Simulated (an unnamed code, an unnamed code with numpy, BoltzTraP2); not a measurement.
# Cs3SCl (invented, antiperovskite type): deformation potentials from strained cells, part 2 of 2

Wanted: volume and shear deformation potentials of Cs3SCl (invented, antiperovskite type), with elastic constants from the same runs. The cell was relaxed beforehand at this level; its volume lies 24.4 % under that of the starting entry.

unnamed code; DFT LDA, scalar-relativistic, plane waves, PAW.

So far. Step 7 (Strained cell: along z, -0.5 %): The run ends at a pressure of 0.06 GPa. Step 8 (Strained cell: shear along [111], +0.5 %): The run ends at a pressure of 0.00 GPa.

## (9) Strained cell: shear along [111], -0.5 %

The same strain reversed: the difference of the two runs gives the linear term.

The cell differs from the one that the last finished run ended in (α 89.4 → 90.6°, β 89.4 → 90.6°, γ 89.4 → 90.6°).

input.yaml reads:

```yaml
crystal:
  lattice:
    - [6.3941028051, -0.031970514, -0.031970514]
    - [-0.031970514, 6.3941028051, -0.031970514]
    - [-0.031970514, -0.031970514, 6.3941028051]
  atoms:
    - { symbol: Cl, position: [0.0, 0.0, 0.0] }
    - { symbol: S, position: [0.5, 0.5, 0.5] }
    - { symbol: Cs, position: [0.5, 0.5, 0.0] }
    - { symbol: Cs, position: [0.5, 0.0, 0.5] }
    - { symbol: Cs, position: [0.0, 0.5, 0.5] }
kpoints:
  mp_grid: { grid: [4, 4, 4] }
hamiltonian:
  xc: lda
scf:
  occupations: { method: gaussian, width: 0.01 }
  n_extra_bands: 9
output:
  forces: true
  stress: true
  eigenvalues: true
  eigenstates: { kpoints: [[0.0, 0.0, 0.0], [0.0, 0.0, 0.0]] }
  write_potential: true
  volumetric_format: npy
```

The run is started by

```console
> dft run input.yaml --threads 4 --pin off --max-ram 9216MiB --backend cpu --events-out ev --progress --plain --runs-dir out
```

Numbers of over 12 decimals in the logs are rounded to 6 here.

The log of the run:

```text
[...]
Crystal: 5 atoms, lattice volume = 261.400 Å³
Basis set: ecut = 420 eV, 5107 PW (Γ)
Bands: 29, of which v1, the nominal top of the filled ones, is band 20 counted from 1 (19 counted from 0)
Symmetry: 12 space group operations
[...]
k-points: 13 of 64
[...]
k-point 0: bands = [... 16 lower, 0.5404, 2.9989, 3.0090, 3.0090, 3.8055, 5.3093, 5.3093, 5.6654, ... 5 higher]
  k-point 1: bands = [... 16 lower, 0.5250, 2.3503, 2.9394, 2.9465, 4.2574, 5.4397, 5.6778, 5.8012, ... 5 higher]
  k-point 2: bands = [... 16 lower, 0.5105, 1.7997, 2.8840, 2.8915, 5.1184, 5.1681, 5.9697, 6.2912, ... 5 higher]
  k-point 12: bands = [... 16 lower, 0.5160, 1.5279, 1.5279, 1.5475, 5.4334, 6.1506, 6.1506, 6.2360, ... 5 higher]
[key lines of the parts left out:]
SCF converged after 7 iterations
Free energy (F): -18434.046088 eV
Fermi energy:    3.407309 eV
P = ⅓ Tr σ = -0.0034 GPa (-0.034 kbar)
```

Run time: 2 s. Hardware: 4 threads of Arm Neoverse V2, shared host; peak memory 0.57 GiB; 7 s of CPU time.

From the run's Fermi level; bands 1 to 20 are filled. Levels at the listed points:

```
k1  k2  k3  band 18 (eV)  band 19 (eV)  band 20 (eV)  band 21 (eV)  band 22 (eV)  band 23 (eV)
 0   0   0       -0.4084       -0.3983       -0.3983        0.3982         1.902         1.902
 0   0   0       -0.4084       -0.3983       -0.3983        0.3982         1.902         1.902
```

The run ends at a pressure of 0.00 GPa.

## (10) Deformation potentials

Levels of different cells share no zero. Differences between bands need none; single edges are taken against the potential at the nuclei and a deep semicore band.

This step: DFT LDA, scalar-relativistic, plane waves, PAW (unnamed code with numpy post-processing).

This step gave:

- bulk modulus: 11.6 GPa
- conduction volume potential: 1.074 eV, from the deepest semicore band
- valence volume potential: -0.339 eV, from the deepest semicore band
- C11: 33.3 GPa
- C12: 0.7 GPa
- C44: 0.9 GPa
- shear deformation potential b: -2.315 eV (Bir-Pikus, valence band at Γ)
- shear deformation potential d: 0.392 eV (Bir-Pikus, valence band at Γ)
- effective acoustic potentials: 1.07, 4.04 eV, electrons and holes, as the scattering model takes them: the volume part, with a shear part where a uniaxial potential or b and d were obtained; below cubic symmetry the r.m.s. over the strain directions that were run, each counted once
- volume deformation potential of the gap: 1.413 eV, dE_gap/dlnV
- pressure coefficient of the gap: -122 meV/GPa

Central differences at +-0.005; hydro per unit volume strain; trig: xy = yz = xz; mean over a degenerate set; potential at the nuclei: smooth potential under a Gaussian of 0.2 Å, mean over atoms; neither reference gives absolute potentials. Deformation, by row:

```
strain        band  point  kx (Å⁻¹)  ky (Å⁻¹)  kz (Å⁻¹)  dE/d(strain), from the electrostatic potential at the nuclei (eV)  the same from the deepest semicore band (eV)  lowest branch less the mean (eV)  highest branch less the mean (eV)
 hydro  conduction      Γ         0         0         0                                                              0.584                                         1.074                                 -                                  -
 hydro     valence      Γ         0         0         0                                                              -0.83                                        -0.339                                 0                                  0
    zz  conduction      Γ         0         0         0                                                              0.582                                         1.255                                 -                                  -
    zz     valence      Γ         0         0         0                                                             -0.822                                        -0.149                             -4.63                              2.315
  trig  conduction      Γ         0         0         0                                                              0.003                                         0.016                                 -                                  -
  trig     valence      Γ         0         0         0                                                              0.001                                         0.014                            -0.679                              1.359
```

One per cent more volume, by uniform scaling, moves the gap of 0.80 eV by +14 meV.

## (11) Results

```yaml
bulk_modulus: 11.6 GPa
conduction_volume_potential: 1.074 eV, from the deepest semicore band
valence_volume_potential: -0.339 eV, from the deepest semicore band
c11: 33.3 GPa
c12: 0.7 GPa
c44: 0.9 GPa
shear_deformation_potential_b: -2.315 eV (Bir-Pikus, valence band at Γ)
shear_deformation_potential_d: 0.392 eV (Bir-Pikus, valence band at Γ)
effective_acoustic_potentials: 1.07, 4.04 eV, electrons and holes, as the scattering model takes them: the volume part, with a shear part where a uniaxial potential or b and d were obtained; below cubic symmetry the r.m.s. over the strain directions that were run, each counted once
volume_deformation_potential_of_the_gap: 1.413 eV, dE_gap/dlnV
pressure_coefficient_of_the_gap: -122 meV/GPa
```

In words: The gap changes by 1.41 eV per unit of uniform volume strain, and by -122 meV per GPa of hydrostatic pressure. Uniform shrinking of the cell narrows the gap. Differences between bands need no reference. Shifts of a single edge depend on the reference, and neither one used here is absolute. Spin–orbit coupling is left out, which can shift and split bands of the heavier elements. The structure was built on a prototype and is not known to exist; its stability against other structures was not tested. A zone-centre mode is imaginary: this structure is unstable and would distort.

[Launcher and loader lines and one remark on files are left out of these logs.]

[Logs are printed without paths, hosts, clocks, repeated set-up lines and the standing remarks that a program may print on its own settings, such as how far it seeks lower states.]

[Hosts, paths, dates, database ids (printed as entryN), source tags and the programs' standing remarks are cut or masked in the printed files.]
